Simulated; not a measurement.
## Scatterers in a linear Bi chain

Aim: how strongly do single defects scatter electrons in this chain?

Calculated with an electronic-structure code; DFT PBE, plane waves, PAW; relaxation of a chain's period, in the first sound run; inputs show where later runs differ.

### 1. Set-up

The cell holds 1 atom: 1 Bi. Cell: a = 7.500 Å, b = 7.500 Å, c = 2.753 Å, α = 90.0°, β = 90.0°, γ = 90.0°. Vacuum lies along a and b. The structure's axis is c.

### 2. Relaxation of atoms and period

Band widths follow the bond lengths, so the chain is relaxed first. The atoms and the third cell vector are free; the box across stays fixed as vacuum. Moments are seeded so that a magnetic state can form if it lies lower. A Fermi-Dirac smearing is set since the result may be a metal. The pressure printed is a third of the stress's trace over the whole box, vacuum included; only the stress along the axis is relaxed.

Input file input.yaml:

```yaml
crystal:
  lattice:
    - [7.5, 0.0, 0.0]
    - [0.0, 7.5, 0.0]
    - [0.0, 0.0, 2.7528]
  atoms:
    - { symbol: Bi, position: [0.5, 0.5, 0.0], spin: 0.5 }
magnetization:
  spin_polarized: true
kpoints:
  mp_grid: { grid: [1, 1, 30] }
scf:
  occupations: { method: fermi_dirac, width: 0.05 }
hamiltonian:
  xc: pbe
relax:
  cell: { fix: [a, b, alpha, beta, gamma] }
  max_steps: 60
```

Started as:

```sh
dft run input.yaml --threads 4 --pin off --max-ram 8192MiB --backend cpu --events-out ev --progress --plain --runs-dir out
```

Numbers of over 12 decimals in the logs are rounded to 6 here.

Output:

```text
Engine: dft, aarch64-unknown-linux-gnu
Pseudopotentials: kind: paw
Pseudopotential: Bi, paw, valence charge 15, recommended cutoff 420 eV (normal), Bi.paw
Functional definition: PBE
  parameter kappa = 0.804
  parameter beta = 0.066725
  exchange = pbe_x(kappa = kappa, mu = beta*pi^2/3)
  correlation = pbe_c(beta = beta)
Crystal: 1 atoms, lattice volume = 154.845 Å³
Basis set: ecut = 420 eV, 3089 PW (Γ), exchange–correlation on 108×108×40 points (8 copies of the dense FFT grid, shifted against one another)
Bands: 12, of which v1, the nominal top of the filled ones, is band 8 counted from 1 (7 counted from 0)
Symmetry: 16 space group operations
Space group: P4/mmm (ITA 123), of the structure as read, at distance tolerance 5.4e-5 Å
Magnetic group: BNS 123.339 (UNI 999), of the structure as read, at distance tolerance 5.4e-5 Å
k-points: 16 of 30
Non-local potential: Bi, projectors of the file, l = 0: 2, l = 1: 2, l = 2: 2, l = 3: 2
PAW form: soft (Blöchl's): semilocal exchange-correlation on the pseudo side does not see the compensation charge
PAW one-centre angular grid: Bi, 590 points (default); XC on 64 Gauss nodes
Initial density: superposition of atomic densities (neutral atoms: chi_scale 0, normalization atom)
Starting moments: Σ|m| = 0.5 μB on 1 of 1 site
Initial wavefunctions: pseudopotential atomic-orbital guess
Functional: x = pbe(κ = 0.804, μ = 0.219515), c = pbe(β = 0.066725)
iter 1 solved again at ethr=5.56e-4 eV; its pass at ethr=3.10e-3 eV (dr2=8.34e-2 eV) is discarded
SCF iter   1: F=—  HF=-12395.342374 eV  |F-HF|=—  |Δ(HF+E_count)|=         —  Δρ=9.18e-3 (↑9.18e-3 ↓8.21e-3)  dr2=8.57e-2  dr2_m=9.76e-2  M=0.019 μB ∫|m|=0.021 μB  β_m=0.30  ethr=5.56e-4  ⟨swp⟩=1.3  Hψ=3253  notcnv=0
preconditioner: auto → none  [insulator: Δε(μ)=0.251 eV  Ē_g=7.186 eV  σ=0.050 eV  W_gap=0.85  n_scr=12 (ndim 8)  ℏωp=5.6 eV  f_vac=0.612  D(μ)=0.41/eV (n_scr^D=0)  ε∞_Penn≈1.6]
SCF iter   2: F=—  HF=-12395.333031 eV  |F-HF|=—  |Δ(HF+E_count)|=   9.34e-3  Δρ=6.39e-3 (↑6.39e-3 ↓5.73e-3)  dr2=3.07e-2  dr2_m=4.85e-2  M=0.012 μB ∫|m|=0.014 μB  β_m=0.30  ethr=5.56e-4  ⟨swp⟩=2.0  Hψ=476  notcnv=0
SCF iter   3: F=—  HF=-12395.328700 eV  |F-HF|=—  |Δ(HF+E_count)|=   4.33e-3  Δρ=4.17e-3 (↑4.17e-3 ↓4.09e-3)  dr2=5.67e-4  dr2_m=2.41e-2  M=0.008 μB ∫|m|=0.010 μB  β_m=0.30  ethr=2.05e-4  ⟨swp⟩=2.7  Hψ=645  notcnv=0
SCF iter   4: F=—  HF=-12395.332360 eV  |F-HF|=—  |Δ(HF+E_count)|=   3.66e-3  Δρ=2.93e-3 (↑2.89e-3 ↓2.93e-3)  dr2=9.00e-5  dr2_m=1.20e-2  M=0.006 μB ∫|m|=0.007 μB  β_m=0.30  ethr=3.78e-6  ⟨swp⟩=2.4  Hψ=628  notcnv=0
SCF iter   5: F=—  HF=-12395.334176 eV  |F-HF|=—  |Δ(HF+E_count)|=   1.82e-3  Δρ=2.07e-3 (↑2.02e-3 ↓2.07e-3)  dr2=7.72e-6  dr2_m=5.95e-3  M=0.004 μB ∫|m|=0.005 μB  β_m=0.30  ethr=6.00e-7  ⟨swp⟩=2.2  Hψ=571  notcnv=0
SCF iter   6: F=—  HF=-12395.335068 eV  |F-HF|=—  |Δ(HF+E_count)|=   8.92e-4  Δρ=1.44e-3 (↑1.44e-3 ↓1.44e-3)  dr2=2.31e-7  dr2_m=2.95e-3  M=0.003 μB ∫|m|=0.004 μB  β_m=0.30  ethr=5.14e-8  ⟨swp⟩=2.8  Hψ=674  notcnv=0
SCF iter   7: F=—  HF=-12395.335515 eV  |F-HF|=—  |Δ(HF+E_count)|=   4.47e-4  Δρ=1.02e-3 (↑1.02e-3 ↓1.01e-3)  dr2=5.28e-8  dr2_m=1.46e-3  M=0.002 μB ∫|m|=0.003 μB  β_m=0.30  ethr=1.54e-9  ⟨swp⟩=3.2  Hψ=714  notcnv=0
Mixer restart at iter 7: flushing history
spin-set hold released at iteration 7 (site moments contracting): the magnetisation degrees of freedom join the quasi-Newton model from the next iteration; the mixer history was flushed
SCF iter   8: F=—  HF=-12395.335740 eV  |F-HF|=—  |Δ(HF+E_count)|=   2.25e-4  Δρ=7.16e-4 (↑7.16e-4 ↓7.15e-4)  dr2=2.39e-8  dr2_m=7.27e-4  M=0.002 μB ∫|m|=0.002 μB  β_m=0.65  ethr=3.52e-10  ⟨swp⟩=3.5  Hψ=741  notcnv=0
SCF iter   9: F=—  HF=-12395.335968 eV  |F-HF|=—  |Δ(HF+E_count)|=   2.28e-4  Δρ=7.86e-6 (↑7.86e-6 ↓7.84e-6)  dr2=6.61e-10  dr2_m=8.74e-8  M=0.000 μB ∫|m|=0.000 μB  β_m=0.82  ethr=1.59e-10  ⟨swp⟩=4.8  Hψ=981  notcnv=0
SCF iter  10: F=—  HF=-12395.335982 eV  |F-HF|=—  |Δ(HF+E_count)|=   1.35e-5  Δρ=2.45e-6 (↑2.45e-6 ↓2.28e-6)  dr2=1.31e-10  dr2_m=7.89e-9  M=0.000 μB ∫|m|=0.000 μB  β_m=0.91  ethr=4.41e-12  ⟨swp⟩=4.7  Hψ=1116  notcnv=0
SCF iter  11: F=—  HF=-12395.335982 eV  |F-HF|=—  |Δ(HF+E_count)|=   1.62e-8  Δρ=2.54e-7 (↑2.06e-7 ↓2.54e-7)  dr2=2.60e-10  dr2_m=1.90e-11  M=0.000 μB ∫|m|=0.000 μB  β_m=0.81  ethr=1.00e-12  ⟨swp⟩=4.0  Hψ=1052  notcnv=0
SCF iter  12: F=-12395.335982 eV  HF=-12395.335982 eV  |F-HF|=3.64e-12  |Δ(HF+E_count)|=  1.07e-10  Δρ=6.52e-8 (↑6.52e-8 ↓6.28e-8)  dr2=1.13e-11  dr2_m=4.14e-12  M=0.000 μB ∫|m|=0.000 μB  ethr=1.00e-12  ⟨swp⟩=2.8  Hψ=795  notcnv=0
WARN: the starting moments were not kept: the SCF closed with an absolute magnetisation of 1.7e-6 μB, where they sum to 0.5 μB in size (1 site). That is at most 0.1 of that sum. Measured as dr2_m measures the in/out step, that magnetisation stands 3.0e-13 eV from none, at or under the dr2_threshold of 1.0e-7 eV: it is no larger than a step whose dr2_m would equal this threshold. The system may hold no moment; this SC [...]
SCF 1 converged in 12 iterations: F = -12395.335982 eV  dr2 = 1.13e-11
  greatest PAW one-centre occupation: 0.987 electrons in one spin orbital (limit 2), on the Bi atom at site 0 (counted from 0), in its partial waves of l = 2
relax step   1: F+E_penalty+E_count = -12395.33598190 eV  Δ(F+E_penalty+E_count) = +0.000e0 eV  max|allowed force component| = 0.000e0 eV/Å  Δτ_max = 0.0000 Å  P = +1.146 GPa  Ω = 154.845 Å³  fix = [a, b, alpha, beta, gamma]  reactions: a +0.269, b +0.269 GPa  (12 SCF iters, dr2 threshold 1.00e-7 eV, accepted)
Crystal: 1 atoms, lattice volume = 162.394 Å³
Basis set: ecut = 420 eV, 3185 PW (Γ), exchange–correlation on 108×108×40 points (8 copies of the dense FFT grid, shifted against one another)
Initial density: handed on by an earlier stage of this run
Starting moments: Σ|m| = 0.5 μB on 1 of 1 site; this step starts from the density that it was given
Initial wavefunctions: those handed on with the density
iter 1 solved again at ethr=4.00e-5 eV; its pass at ethr=3.10e-3 eV (dr2=6.00e-3 eV) is discarded
SCF iter   1: F=—  HF=-12395.382334 eV  |F-HF|=—  |Δ(HF+E_count)|=         —  Δρ=8.30e-4 (↑6.20e-4 ↓8.30e-4)  dr2=6.15e-3  dr2_m=1.64e-4  M=-0.003 μB ∫|m|=0.004 μB  β_m=0.30  ethr=4.00e-5  ⟨swp⟩=2.1  Hψ=3436  notcnv=0
preconditioner: auto → none  [insulator: Δε(μ)=0.259 eV  Ē_g=6.752 eV  σ=0.050 eV  W_gap=0.86  n_scr=12 (ndim 8)  ℏωp=5.4 eV  f_vac=0.631  D(μ)=0.58/eV (n_scr^D=0)  ε∞_Penn≈1.6]
[...]
SCF iter   4: F=-12395.383115 eV  HF=-12395.383115 eV  |F-HF|=1.66e-9  |Δ(HF+E_count)|=   1.41e-7  Δρ=1.60e-6 (↑1.60e-6 ↓1.31e-6)  dr2=6.57e-9  dr2_m=2.50e-9  M=0.000 μB ∫|m|=0.000 μB  β_m=0.63  ethr=5.02e-10  ⟨swp⟩=2.9  Hψ=1378  notcnv=0
iter 5 did not close the SCF: its close was put off for a magnetic moment that had not settled (scf_convergence_deferred on its scf_iter line)
SCF iter   5: F=-12395.383115 eV  HF=-12395.383115 eV  |F-HF|=6.33e-10  |Δ(HF+E_count)|=   1.14e-9  Δρ=6.71e-7 (↑6.71e-7 ↓5.06e-7)  dr2=1.92e-10  dr2_m=4.70e-10  M=0.000 μB ∫|m|=0.000 μB  β_m=0.81  ethr=4.38e-11  ⟨swp⟩=1.8  Hψ=1175  notcnv=0
SCF iter   6: F=-12395.383115 eV  HF=-12395.383115 eV  |F-HF|=1.82e-12  |Δ(HF+E_count)|=  8.35e-10  Δρ=8.33e-8 (↑5.62e-8 ↓8.33e-8)  dr2=6.56e-12  dr2_m=5.96e-12  M=0.000 μB ∫|m|=0.000 μB  ethr=1.28e-12  ⟨swp⟩=1.0  Hψ=1142  notcnv=0
the starting moments were not kept: the SCF closed with an absolute magnetisation of 1.4e-6 μB, where they sum to 0.5 μB in size (1 site). That is at most 0.1 of that sum. Measured as dr2_m measures the in/out step, that magnetisation stands 3.5e-13 eV from none, at or under the dr2_threshold of 1.0e-7 eV: it is no larger than a step whose dr2_m would equal this threshold.
SCF 3 converged in 6 iterations: F = -12395.383115 eV  dr2 = 6.56e-12
relax step   3: F+E_penalty+E_count = -12395.38311480 eV  Δ(F+E_penalty+E_count) = -3.121e-3 eV  max|allowed force component| = 0.000e0 eV/Å  Δτ_max = 0.0000 Å  P = +0.114 GPa  Ω = 161.147 Å³  energy of the carried Pulay correction = -3.516e-4 eV  fix = [a, b, alpha, beta, gamma]  reactions: a +0.270, b +0.270 GPa  (6 SCF iters, dr2 threshold 1.00e-7 eV, accepted)
[...]
relax step   4: F+E_penalty+E_count = -12395.38349512 eV  Δ(F+E_penalty+E_count) = -3.803e-4 eV  max|allowed force component| = 0.000e0 eV/Å  Δτ_max = 0.0000 Å  P = +0.179 GPa  Ω = 160.598 Å³  energy of the carried Pulay correction = -3.213e-4 eV  fix = [a, b, alpha, beta, gamma]  reactions: a +0.270, b +0.270 GPa  (6 SCF iters, dr2 threshold 9.75e-8 eV, accepted)
Initial wavefunctions: pseudopotential atomic-orbital guess (no wavefunctions were taken with the density)
iter 1 solved again at ethr=1.87e-7 eV; its pass at ethr=3.10e-3 eV (dr2=2.80e-5 eV) is discarded
SCF iter   1: F=—  HF=-12395.381704 eV  |F-HF|=—  |Δ(HF+E_count)|=         —  Δρ=7.64e-5 (↑7.64e-5 ↓7.64e-5)  dr2=1.01e-6  dr2_m=9.48e-13  M=-0.000 μB ∫|m|=0.000 μB  β_m=0.30  ethr=1.87e-7  ⟨swp⟩=3.9  Hψ=3884  notcnv=0
preconditioner: auto → none  [insulator: Δε(μ)=0.321 eV  Ē_g=6.855 eV  σ=0.050 eV  W_gap=0.92  n_scr=12 (ndim 8)  ℏωp=5.5 eV  f_vac=0.628  D(μ)=0.43/eV (n_scr^D=0)  ε∞_Penn≈1.6]
SCF iter   2: F=—  HF=-12395.382744 eV  |F-HF|=—  |Δ(HF+E_count)|=   1.04e-3  Δρ=5.34e-5 (↑5.34e-5 ↓5.34e-5)  dr2=4.72e-7  dr2_m=5.30e-13  M=0.000 μB ∫|m|=0.000 μB  β_m=0.61  ethr=6.73e-9  ⟨swp⟩=2.1  Hψ=475  notcnv=0
SCF iter   3: F=—  HF=-12395.383752 eV  |F-HF|=—  |Δ(HF+E_count)|=   1.01e-3  Δρ=3.06e-6 (↑3.06e-6 ↓3.06e-6)  dr2=9.02e-9  dr2_m=2.74e-14  M=0.000 μB ∫|m|=0.000 μB  β_m=0.60  ethr=3.15e-9  ⟨swp⟩=2.6  Hψ=586  notcnv=0
SCF iter   4: F=—  HF=-12395.383752 eV  |F-HF|=—  |Δ(HF+E_count)|=   1.00e-7  Δρ=6.01e-7 (↑6.00e-7 ↓6.01e-7)  dr2=1.06e-9  dr2_m=1.12e-14  M=0.000 μB ∫|m|=0.000 μB  β_m=0.71  ethr=6.01e-11  ⟨swp⟩=2.6  Hψ=516  notcnv=0
SCF iter   5: F=—  HF=-12395.383753 eV  |F-HF|=—  |Δ(HF+E_count)|=   9.15e-7  Δρ=1.01e-7 (↑1.01e-7 ↓1.01e-7)  dr2=1.60e-10  dr2_m=1.02e-15  M=0.000 μB ∫|m|=0.000 μB  β_m=0.67  ethr=7.06e-12  ⟨swp⟩=3.1  Hψ=658  notcnv=0
SCF iter   6: F=—  HF=-12395.383733 eV  |F-HF|=—  |Δ(HF+E_count)|=   2.04e-5  Δρ=1.73e-7 (↑1.73e-7 ↓1.73e-7)  dr2=1.60e-10  dr2_m=1.30e-16  M=0.000 μB ∫|m|=0.000 μB  β_m=0.84  ethr=1.07e-12  ⟨swp⟩=4.0  Hψ=768  notcnv=0
SCF iter   7: F=—  HF=-12395.383733 eV  |F-HF|=—  |Δ(HF+E_count)|=  2.55e-10  Δρ=1.58e-7 (↑1.57e-7 ↓1.58e-7)  dr2=1.33e-10  dr2_m=5.44e-17  M=0.000 μB ∫|m|=0.000 μB  β_m=0.92  ethr=1.06e-12  ⟨swp⟩=1.0  Hψ=384  notcnv=0
SCF iter   8: F=—  HF=-12395.383733 eV  |F-HF|=—  |Δ(HF+E_count)|=  6.75e-10  Δρ=1.08e-7 (↑1.08e-7 ↓1.08e-7)  dr2=5.83e-11  dr2_m=1.44e-17  M=0.000 μB ∫|m|=0.000 μB  β_m=0.72  ethr=1.00e-12  ⟨swp⟩=1.6  Hψ=420  notcnv=0
SCF iter   9: F=-12395.383733 eV  HF=-12395.383733 eV  |F-HF|=3.64e-11  |Δ(HF+E_count)|=  6.11e-10  Δρ=2.75e-8 (↑2.75e-8 ↓2.75e-8)  dr2=3.95e-12  dr2_m=1.16e-17  M=0.000 μB ∫|m|=0.000 μB  ethr=1.00e-12  ⟨swp⟩=4.6  Hψ=1596  notcnv=0
the starting moments were not kept: the SCF closed with an absolute magnetisation of 2.2e-9 μB, where they sum to 0.5 μB in size (1 site). That is at most 0.1 of that sum. Measured as dr2_m measures the in/out step, that magnetisation stands 6.4e-19 eV from none, at or under the dr2_threshold of 1.0e-11 eV: it is no larger than a step whose dr2_m would equal this threshold.
SCF 5 converged in 9 iterations: F = -12395.383733 eV  dr2 = 3.95e-12
relax step   5: F+E_penalty+E_count = -12395.38373283 eV  Δ(F+E_penalty+E_count) = -2.377e-4 eV  max|allowed force component| = 0.000e0 eV/Å  Δτ_max = 0.0000 Å  P = +0.177 GPa  Ω = 160.598 Å³  fix = [a, b, alpha, beta, gamma]  reactions: a +0.269, b +0.269 GPa  stress off target by 8.51e-3 GPa on what of the cell is left free  SCF on the basis re-selected at this cell (its energy is not comparable with the rows above)  (9 SCF iters)
basis re-selected at this cell: Δ(F+E_penalty+E_count) = -2.377e-4 eV, ΔP = -0.002 GPa vs the last step (what re-selecting the basis moved, of the pressure what is left beyond the Pulay correction that the steps carried, after the strain that the cell walked since its last selection, with what the two solves' SCF thresholds leave and, on support functions, any second-order correction that the steps lacked; it is no measure of the basis error at this ecutwfc). This SCF's stress stands 8.51e-3 GPa from its target on what of the cell is left free (relax.cell.stress_tol is 5.00e-2 GPa) and its largest allowed force component is 0.00e0 eV/Å (relax.f_tol is 1.00e-2 eV/Å): [rest of the remark cut]
SCF converged after 9 iterations
Magnetization: 0.0000 μB (7.5000 up, 7.5000 down)
Absolute magnetization: 0.0000 μB (∫|ρ↑−ρ↓|, with the PAW one-centre terms)
Spin contamination: 0.0000 ħ² per cell (⟨S²⟩ above its minimum at these occupations)
Per-site moments (μB) at R_I (Å): [(-7.865962495758213e-11, 1.177718)]
Free energy (F): -12395.383733 eV
Harris-Foulkes:  -12395.383733 eV  (|F-HF|=3.64e-11)
Internal energy: -12395.378856 eV  (E = F + TS)
E sigma→0 (E₀):  -12395.381294 eV
Entropy (-TS):   -0.004877 eV (-4.877 meV/atom)
Fermi energy:    -1.397226 eV
--- Per-component energies (eV) ---
  E_band       = -271.893740
  E_kinetic    = 301.665408
  E_local      = -3136.486209  (includes V_loc(G=0)·N_el)
  E_nonlocal   = 559.235236
  E_hartree    = 1216.003505
  E_xc         = -149.750121
  E_vxc        = -142.135384  (∫ρ·V_xc dr)
  E_paw        = -10663.293258  (= ΣΔE_a)
  E_vpaw       = -286.179395  (= ΣTr[D̂ρ^β])
  E_aug_tail   = -0.000437  (compensation charges beyond the density's cutoff)
  E_ewald      = -522.752981
  E_smearing   = -0.004877  (= −TS)
  E_closure    = 0.000000  (closes the sum)
  Σ components = -12395.383733   (vs F -12395.383733, Δ=0.00e0)
--- Forces (eV/Å), atoms counted from 1 ---
  atom   1  Bi     0.00000000     0.00000000     0.00000000
  max |Σ_I F_I| component: 1.26e-29 eV/Å
--- Stress (GPa, compression-positive) ---
        0.269472       0.000000       0.000000
        0.000000       0.269472       0.000000
        0.000000       0.000000      -0.008515
  P = ⅓ Tr σ = 0.1768 GPa (1.768 kbar)
--- Relaxed structure (4 steps of the walk, 4 accepted, 1 SCFs on fresh bases) ---
  F+E_penalty+E_count = -12395.38373283 eV   max|allowed force component| = 0.000e0 eV/Å   (the final SCF, on the basis selected at the relaxed cell)
  cell:  # Å, volume = 160.5979 Å³
    - [7.5, 0.0, 0.0]
    - [0.0, 7.5, 0.0]
    - [0.0, 0.0, 2.855074]
  atoms:
    - { symbol: Bi, position: [0.5, 0.5, 0.0] }
```

Run time: 6.1 s. Hardware: 4 threads of Arm Neoverse V1, shared host; peak memory 0.4 GiB.

Step by step:

| step | energy less that of the first step (eV) | largest force component (eV/Å) | pressure (GPa) | volume (Å³) |
| --- | --- | --- | --- | --- |
| 1 | 0.0000 | 0.0000 | 1.15 | 154.84 |
| 2 | -0.0440 | 0.0000 | -0.01 | 162.39 |
| 3 | -0.0471 | 0.0000 | 0.11 | 161.15 |
| 4 | -0.0475 | 0.0000 | 0.18 | 160.60 |
| 5* | -0.0478 | 0.0000 | 0.18 | 160.60 |

Relaxation steps marked * repeat the geometry before them on a plane-wave basis chosen anew for their cell, so energy and pressure can jump there.

| cell as run | before | after | change |
| --- | --- | --- | --- |
| c (Å) | 2.753 | 2.855 | +3.7 % |

Final coordinates:

```xyz
1
Lattice="7.5000 0.0000 0.0000 0.0000 7.5000 0.0000 0.0000 0.0000 2.8551" Properties=species:S:1:pos:R:3
Bi    3.7500    3.7500    0.0000
```

Numbers from this step:

```yaml
energy_at_zero_smearing: -12395.3813 eV
cell_length_along_the_wire: 2.855 Å
```

The cell's length comes to 2.855 Å with no moment.

(Part 1 of 4 ends here.)

[Logs are printed without paths, hosts, clocks, repeated set-up lines and the standing remarks that a program may print on its own settings, such as how far it seeks lower states.]

[Hosts, paths, dates, database ids (printed as entryN), source tags and the programs' standing remarks are cut or masked in the printed files.]
